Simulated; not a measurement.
In doubt: masses and optical values from hybrid runs of this build are listed as unsure (in some of the runs), which bears on the screening that GW takes from such a start.

MgO (4H polytype) (P6_3mc), computed twice by G0W0.

The structure was built from a prototype and need not be the compound's stable phase.

The structure is hexagonal, space group P6_3mc (No. 186). Conventional cell: a = 3.216 Å, b = 3.216 Å, c = 10.283 Å, α = 90.00°, β = 90.00°, γ = 120.00°. Nearest to Mg lie 4 O at 1.95 to 1.97 Å. Nearest to Mg lie 4 O at 1.95 to 1.96 Å. O has 4 Mg at 1.96 to 1.97 Å nearest. Nearest to O lie 4 Mg at 1.95 Å. Farther neighbours and most contacts between anions are not listed.

```yaml
crystal:
  lattice:
    - [3.21565, 0.00000, 0.00000]
    - [-1.60782, 2.78483, 0.00000]
    - [0.00000, 0.00000, 10.28327]
  atoms:
    - { symbol: Mg, position: [0.00000, 0.00000, 0.99778] }
    - { symbol: Mg, position: [0.33333, 0.66667, 0.24911] }
    - { symbol: Mg, position: [0.00000, 0.00000, 0.49778] }
    - { symbol: Mg, position: [0.66667, 0.33333, 0.74911] }
    - { symbol: O, position: [0.00000, 0.00000, 0.18923] }
    - { symbol: O, position: [0.33333, 0.66667, 0.43888] }
    - { symbol: O, position: [0.00000, 0.00000, 0.68923] }
    - { symbol: O, position: [0.66667, 0.33333, 0.93888] }
```

The structure was relaxed with LDA. This is not the form that MgO usually takes at ambient conditions. The runs that relaxed it are not among those shown.

The first (start LDA, 6×6×2 mesh, 274 empty bands, screening to 120 eV, plasmon pole, PAW set soft_1 files; 4 threads of Arm Neoverse V1, shared host) gave, on its mesh: starting gap 3.69 eV, G0W0 gap 5.89 eV, RPA ε∞ (mean) 2.94, 2.7 min.

**Question.** The second changes start from LDA to PBE0 and frequency model from plasmon pole to contour deformation. What does it give?

It gave: starting gap 6.14 eV, G0W0 gap 6.97 eV, RPA ε∞ (mean) 2.35, 5.3 min. The G0W0 gap moves by +1.08 eV, +2.45 eV from the start and −1.37 eV from the correction. Σc changes by −0.66 eV at the valence top and +0.30 eV at the conduction bottom, and Σx − Vxc between them by −2.33 eV.

Limits: not at the basis limit.

[Paths, hosts, dates, memory and timing lines, banners, echoed tables and standing remarks are left out of the program output.]

[Logs are printed without paths, hosts, clocks, repeated set-up lines and the standing remarks that a program may print on its own settings, such as how far it seeks lower states.]

[Runs of the session that timed out or met a known fault of the program may be left out.]

[Cells called generated may have been cut or substituted from an entry of the Crystallography Open Database or the Materials Project.]

[Hosts, paths, dates, database ids (printed as entryN), source tags and the programs' standing remarks are cut or masked in the printed files.]
